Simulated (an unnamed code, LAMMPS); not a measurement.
# Site preference of a vacancy of Ga in Ga2O3 with crystalline order left by the classical run (95 atoms), part 2 of 4

Aim: make a vacancy of Ga at several sites of Ga2O3 with crystalline order left by the classical run (95 atoms), relax each, and compare their energies.

unnamed code; Kohn-Sham DFT, PBE, PAW (set soft_2), plane waves.

The cell: 38 Ga and 57 O. The quench rate of 50 K/ps is orders of magnitude faster than experiment. The network of bonds at the start is that of the classical potential that made the cell. The Brillouin zone is sampled at Γ only, in a cell whose shortest periodic width is 10 Å.

So far. Step 2 (Single point at the start): The r.m.s. force at the start is 0.31 eV/Å. Step 3 (Relaxation): The relaxation converged after 19 steps, 3.88 eV below its start, with a largest force component of 0.048 eV/Å.

**5. Vacancy of Ga, site Ga36**

The site has 4 bonded neighbours (O4) at 1.91 Å on average, by cutoffs that count no bonds between two metal atoms or like ions. The change is made in the relaxed cell and the atoms are relaxed again, with spin allowed.

The input, input.yaml:

```yaml
crystal:
  lattice:
    - [10.2635, 0.0, 0.0]
    - [0.0, 10.2635, 0.0]
    - [0.0, 0.0, 10.2635]
  atoms:
    [... atom lines 1 to 32 left out ...]
    - { symbol: Ga, position: [0.0435, 0.06026, 0.33753] }
    - { symbol: Ga, position: [0.62726, 0.92198, 0.40911] }
    - { symbol: Ga, position: [0.41164, 0.10123, 0.95645] }
    - { symbol: Ga, position: [0.57123, 0.62165, 0.40072] }
    - { symbol: Ga, position: [0.60788, 0.14694, 0.17958] }
    - { symbol: O, position: [0.99216, 0.66527, 0.44931] }
    - { symbol: O, position: [0.63358, 0.75606, 0.29684] }
    [... atom lines 40 to 94 left out ...]
magnetization:
  spin_polarized: true
kpoints:
  mp_grid: { grid: [1, 1, 1] }
hamiltonian:
  xc: pbe
scf:
  occupations: { method: fermi_dirac, width: 0.025 }
  lower_state_search: "off"
output:
  forces: true
  eigenvalues: true
relax:
  f_tol: 0.05
  max_steps: 90
```

The run is started by

```bash
$ dft run input.yaml --threads 4 --pin off --max-ram 8192MiB --backend cpu --events-out ev --progress --plain --runs-dir out
```

Numbers of over 12 decimals in the logs are rounded to 6 here.

What it wrote:

```text
[...]
Crystal: 94 atoms, lattice volume = 1081.151 Å³
Basis set: ecut = 420 eV, 21247 PW (Γ), exchange–correlation on 144×144×144 points (8 copies of the dense FFT grid, shifted against one another)
Bands: 507, of which v1, the nominal top of the filled ones, is band 412 counted from 1 (411 counted from 0)
Symmetry: 1 space group operations
[...]
k-points: 1
[...]
Starting moments: Σ|m| = 2.4 μB on 4 of 94 sites
[...]
SCF iter   1: F=—  HF=-172350.216577 eV  |F-HF|=—  |Δ(HF+E_count)|=         —  Δρ=5.73e-2 (↑5.30e-2 ↓5.73e-2)  dr2=7.51e1  dr2_m=1.35e0  M=2.935 μB ∫|m|=3.274 μB  β_m=0.30  ethr=3.10e-3  ⟨swp⟩=5.0  Hψ=3103  notcnv=0  defer=120
[...]
spin=Collinear: Resta preconditioning applied to the charge; magnetization (m = ρ↑ − ρ↓) channel mixes plain (no charge-response kernel on spin).
SCF iter   2: F=—  HF=-172337.110156 eV  |F-HF|=—  |Δ(HF+E_count)|=    1.31e1  Δρ=4.25e-2 (↑3.44e-2 ↓4.25e-2)  dr2=3.94e1  dr2_m=1.27e0  M=2.960 μB ∫|m|=3.228 μB  β_m=0.30  ethr=3.10e-3  ⟨swp⟩=2.5  Hψ=1952  notcnv=0  defer=174
[...]
SCF iter  12: F=—  HF=-172327.627156 eV  |F-HF|=—  |Δ(HF+E_count)|=   2.24e-3  Δρ=1.61e-3 (↑8.61e-4 ↓1.61e-3)  dr2=2.31e-2  dr2_m=1.24e-2  M=3.000 μB ∫|m|=3.293 μB  β_m=0.30  ethr=1.24e-5  ⟨swp⟩=2.0  Hψ=1207  notcnv=0  defer=174
[...]
spin-set hold released at iteration 12 (site moments contracting): the magnetisation degrees of freedom join the quasi-Newton model from the next iteration; the mixer history was flushed
SCF iter  13: F=—  HF=-172327.637638 eV  |F-HF|=—  |Δ(HF+E_count)|=   1.05e-2  Δρ=3.80e-3 (↑7.11e-4 ↓3.80e-3)  dr2=2.50e-1  dr2_m=3.43e-2  M=3.000 μB ∫|m|=3.297 μB  β_m=0.30  ethr=2.81e-6  ⟨swp⟩=2.0  Hψ=1563  notcnv=0  defer=174
[...]
SCF iter  23: F=-172327.638247 eV  HF=-172327.638271 eV  |F-HF|=2.40e-5  |Δ(HF+E_count)|=   1.32e-6  Δρ=4.00e-5 (↑1.26e-5 ↓4.00e-5)  dr2=2.97e-5  dr2_m=3.16e-6  M=2.999 μB ∫|m|=3.309 μB  ethr=4.23e-9  ⟨swp⟩=2.0  Hψ=3055  notcnv=0
SCF 1 converged in 23 iterations: F = -172327.638247 eV  dr2 = 2.97e-5
[...]
relax step   1: F+E_penalty+E_count = -172327.63824697 eV  Δ(F+E_penalty+E_count) = +0.000e0 eV  max|allowed force component| = 1.508e0 eV/Å  Δτ_max = 0.0000 Å  (23 SCF iters, dr2 threshold 6.25e-5 eV, accepted)
[... from here on, the SCF cycles and remarks between the steps are left out ...]
relax step   2: F+E_penalty+E_count = -172328.20065363 eV  Δ(F+E_penalty+E_count) = -5.624e-1 eV  max|allowed force component| = 9.662e-1 eV/Å  Δτ_max = 0.1573 Å  (12 SCF iters, dr2 threshold 1.00e-4 eV, accepted)
relax step   3: F+E_penalty+E_count = -172328.65770335 eV  Δ(F+E_penalty+E_count) = -4.570e-1 eV  max|allowed force component| = 3.071e-1 eV/Å  Δτ_max = 0.2000 Å  (13 SCF iters, dr2 threshold 5.83e-5 eV, accepted)
relax step   4: F+E_penalty+E_count = -172328.73063112 eV  Δ(F+E_penalty+E_count) = -7.293e-2 eV  max|allowed force component| = 4.422e-1 eV/Å  Δτ_max = 0.0865 Å  (14 SCF iters, dr2 threshold 9.52e-6 eV, accepted)
relax step   5: F+E_penalty+E_count = -172328.77415353 eV  Δ(F+E_penalty+E_count) = -4.352e-2 eV  max|allowed force component| = 1.111e-1 eV/Å  Δτ_max = 0.0227 Å  (10 SCF iters, dr2 threshold 1.97e-5 eV, accepted)
relax step   6: F+E_penalty+E_count = -172328.53588943 eV  Δ(F+E_penalty+E_count) = +2.383e-1 eV  max|allowed force component| = 6.490e-1 eV/Å  Δτ_max = 0.2000 Å  (18 SCF iters, rejected (line search))
relax step   7: F+E_penalty+E_count = -172328.81582781 eV  Δ(F+E_penalty+E_count) = -4.167e-2 eV  max|allowed force component| = 6.848e-2 eV/Å  Δτ_max = 0.0642 Å  (18 SCF iters, accepted)
relax step   8: F+E_penalty+E_count = -172328.83579631 eV  Δ(F+E_penalty+E_count) = -1.997e-2 eV  max|allowed force component| = 1.242e-1 eV/Å  Δτ_max = 0.1000 Å  (17 SCF iters, accepted)
relax step   9: F+E_penalty+E_count = -172328.85221446 eV  Δ(F+E_penalty+E_count) = -1.642e-2 eV  max|allowed force component| = 1.024e-1 eV/Å  Δτ_max = 0.0419 Å  (11 SCF iters, dr2 threshold 5.86e-6 eV, accepted)
relax step  10: F+E_penalty+E_count = -172328.87040383 eV  Δ(F+E_penalty+E_count) = -1.819e-2 eV  max|allowed force component| = 1.025e-1 eV/Å  Δτ_max = 0.0619 Å  (13 SCF iters, dr2 threshold 7.13e-6 eV, accepted)
relax step  11: F+E_penalty+E_count = -172328.88035402 eV  Δ(F+E_penalty+E_count) = -9.950e-3 eV  max|allowed force component| = 3.114e-1 eV/Å  Δτ_max = 0.1369 Å  (13 SCF iters, dr2 threshold 7.14e-6 eV, accepted)
relax step  12: F+E_penalty+E_count = -172328.91556650 eV  Δ(F+E_penalty+E_count) = -3.521e-2 eV  max|allowed force component| = 2.015e-1 eV/Å  Δτ_max = 0.0209 Å  (9 SCF iters, dr2 threshold 9.70e-5 eV, accepted)
relax step  13: F+E_penalty+E_count = -172329.03750210 eV  Δ(F+E_penalty+E_count) = -1.219e-1 eV  max|allowed force component| = 3.988e-1 eV/Å  Δτ_max = 0.2000 Å  (10 SCF iters, dr2 threshold 1.70e-5 eV, accepted)
relax step  14: F+E_penalty+E_count = -172329.11514536 eV  Δ(F+E_penalty+E_count) = -7.764e-2 eV  max|allowed force component| = 2.166e-1 eV/Å  Δτ_max = 0.0472 Å  (7 SCF iters, dr2 threshold 6.66e-5 eV, accepted)
relax step  15: F+E_penalty+E_count = -172329.18498303 eV  Δ(F+E_penalty+E_count) = -6.984e-2 eV  max|allowed force component| = 2.886e-1 eV/Å  Δτ_max = 0.1047 Å  (8 SCF iters, dr2 threshold 1.38e-5 eV, accepted)
relax step  16: F+E_penalty+E_count = -172329.21955491 eV  Δ(F+E_penalty+E_count) = -3.457e-2 eV  max|allowed force component| = 3.200e-1 eV/Å  Δτ_max = 0.0751 Å  (7 SCF iters, dr2 threshold 2.46e-5 eV, accepted)
relax step  17: F+E_penalty+E_count = -172329.18790396 eV  Δ(F+E_penalty+E_count) = +3.165e-2 eV  max|allowed force component| = 4.680e-1 eV/Å  Δτ_max = 0.0975 Å  (8 SCF iters, dr2 threshold 1.00e-4 eV, rejected (line search))
relax step  18: F+E_penalty+E_count = -172329.25897990 eV  Δ(F+E_penalty+E_count) = -3.942e-2 eV  max|allowed force component| = 1.069e-1 eV/Å  Δτ_max = 0.0480 Å  (11 SCF iters, accepted)
relax step  19: F+E_penalty+E_count = -172329.30427401 eV  Δ(F+E_penalty+E_count) = -4.529e-2 eV  max|allowed force component| = 1.329e-1 eV/Å  Δτ_max = 0.1000 Å  (12 SCF iters, accepted)
relax step  20: F+E_penalty+E_count = -172329.35870542 eV  Δ(F+E_penalty+E_count) = -5.443e-2 eV  max|allowed force component| = 2.028e-1 eV/Å  Δτ_max = 0.1469 Å  (13 SCF iters, accepted)
relax step  21: F+E_penalty+E_count = -172329.36942080 eV  Δ(F+E_penalty+E_count) = -1.072e-2 eV  max|allowed force component| = 2.861e-1 eV/Å  Δτ_max = 0.2000 Å  (9 SCF iters, dr2 threshold 4.11e-5 eV, accepted)
relax step  22: F+E_penalty+E_count = -172329.42673428 eV  Δ(F+E_penalty+E_count) = -5.731e-2 eV  max|allowed force component| = 1.125e-1 eV/Å  Δτ_max = 0.0581 Å  (7 SCF iters, dr2 threshold 8.19e-5 eV, accepted)
relax step  23: F+E_penalty+E_count = -172329.41627862 eV  Δ(F+E_penalty+E_count) = +1.046e-2 eV  max|allowed force component| = 3.127e-1 eV/Å  Δτ_max = 0.1036 Å  (12 SCF iters, rejected (line search))
relax step  24: F+E_penalty+E_count = -172329.43950402 eV  Δ(F+E_penalty+E_count) = -1.277e-2 eV  max|allowed force component| = 1.052e-1 eV/Å  Δτ_max = 0.0462 Å  (11 SCF iters, accepted)
relax step  25: F+E_penalty+E_count = -172329.44366952 eV  Δ(F+E_penalty+E_count) = -4.166e-3 eV  max|allowed force component| = 1.316e-1 eV/Å  Δτ_max = 0.1000 Å  (11 SCF iters, accepted)
relax step  26: F+E_penalty+E_count = -172329.45451111 eV  Δ(F+E_penalty+E_count) = -1.084e-2 eV  max|allowed force component| = 4.337e-2 eV/Å  Δτ_max = 0.0263 Å  (6 SCF iters, dr2 threshold 1.51e-5 eV, accepted)
relax step  27: F+E_penalty+E_count = -172329.45451840 eV  Δ(F+E_penalty+E_count) = -7.282e-6 eV  max|allowed force component| = 4.346e-2 eV/Å  Δτ_max = 0.0000 Å  (5 SCF iters, accepted)
SCF converged after 5 iterations
Magnetization: 2.9979 μB (412.9990 up, 410.0010 down)
Absolute magnetization: 3.3155 μB (∫|ρ↑−ρ↓|, with the PAW one-centre terms)
[...]
Per-site moments (μB) at R_I (Å): [(-4.706444684688066e-5, 0.758577), (0.00220118, 0.802945), (9.520362534660717e-5, 0.787200), (-2.6923226834072147e-6, 0.778494), (-0.000108064, 0.768586), [...]
Free energy (F): -172329.454518 eV
[...]
Internal energy: -172329.453228 eV  (E = F + TS)
E sigma→0 (E₀):  -172329.453873 eV
Entropy (-TS):   -0.001290 eV (-0.014 meV/atom)
Fermi energy:    7.060139 eV
[...]
--- Forces (eV/Å), atoms counted from 1 ---
  atom   1  Ga    -0.00674874     0.00345226    -0.00402048
  atom   2  Ga     0.01361175    -0.00784466    -0.01129419
  atom   3  Ga    -0.00737923    -0.01855798     0.00858629
  atom   4  Ga     0.00230428     0.00457474     0.02598761
  atom   5  Ga     0.00228651    -0.00502275    -0.02512621
  atom   6  Ga    -0.01379823     0.00739257    -0.01802481
  atom   7  Ga     0.01488454     0.01002249     0.00392520
  atom   8  Ga    -0.00451197     0.00977252     0.00257035
  atom   9  Ga    -0.00780662     0.00774716    -0.00138279
  atom  10  Ga    -0.01479944     0.00810844     0.00436926
  atom  11  Ga    -0.00686188     0.00797451    -0.00559287
  atom  12  Ga     0.01081496     0.01961321     0.02721407
  atom  13  Ga     0.01618459    -0.00960218     0.01125796
  atom  14  Ga     0.00265183     0.01015346     0.00590687
[...]
atom  93  O      0.00610518    -0.01623135    -0.02461221
  atom  94  O      0.01227699    -0.02248193    -0.00622845
  max |Σ_I F_I| component: 5.31e-5 eV/Å
--- Band table (eV) ---
[...]
--- Relaxed structure (27 steps of the walk, 24 accepted, 0 SCFs on fresh bases) ---
  F+E_penalty+E_count = -172329.45451840 eV   max|allowed force component| = 4.346e-2 eV/Å
  atoms:
    - { symbol: Ga, position: [0.307323, 0.406217, 0.856162] }
    - { symbol: Ga, position: [0.532174, 0.798457, 0.135222] }
    - { symbol: Ga, position: [0.929780, 0.977318, 0.804823] }
    - { symbol: Ga, position: [0.959511, 0.251800, 0.772989] }
[...]
- { symbol: O, position: [0.279412, 0.153890, 0.086996] }
```

Elapsed: 24 min, on 4 threads of Arm Neoverse V1, shared host; peak memory 2.9 GiB; 1.6 h of CPU time.

The relaxation converged after 27 steps, 1.82 eV below its start, with a largest force component of 0.043 eV/Å.

The surroundings of the place of the removed atom, after relaxation: 10 atoms, nearest first, with positions taken from that point. Atoms keep their numbers of the cell before the removal, where the removed atom was number 36.

| atom | x | y | z | distance (Å) | bonds | moment (μB) |
| --- | --- | --- | --- | --- | --- | --- |
| O75 | -1.27 | -0.71 | 1.03 | 1.78 | 2 | 0.53 |
| O83 | 2.06 | 0.14 | -0.49 | 2.12 | 3 | 0.39 |
| O69 | -0.47 | 2.21 | 0.17 | 2.27 | 3 | 0.00 |
| Ga32 | 1.04 | 0.79 | -1.96 | 2.36 | 4 | 0.00 |
| O61 | 1.57 | -1.12 | 1.39 | 2.38 | 3 | 0.33 |
| O77 | -0.43 | -0.39 | -2.34 | 2.41 | 3 | 0.04 |
| Ga20 | -0.14 | -1.71 | 2.15 | 2.75 | 5 | 0.00 |
| O64 | 1.03 | -2.60 | -0.97 | 2.96 | 3 | 0.00 |
| Ga29 | 2.55 | -1.86 | -0.01 | 3.15 | 5 | 0.00 |
| O76 | -1.38 | 0.90 | 2.78 | 3.23 | 3 | 0.30 |

The column of bonds counts only the pairs O-Ga within 2.50 Å; other neighbours, such as metal atoms beside each other in a compound, aren't counted, and periodic images can show an atom twice.

The largest move is 0.68 Å, by O50.

(Continued in part 3 of 4.)

[Logs are printed without paths, hosts, clocks, repeated set-up lines and the standing remarks that a program may print on its own settings, such as how far it seeks lower states.]

[Hosts, paths, dates, database ids (printed as entryN), source tags and the programs' standing remarks are cut or masked in the printed files.]
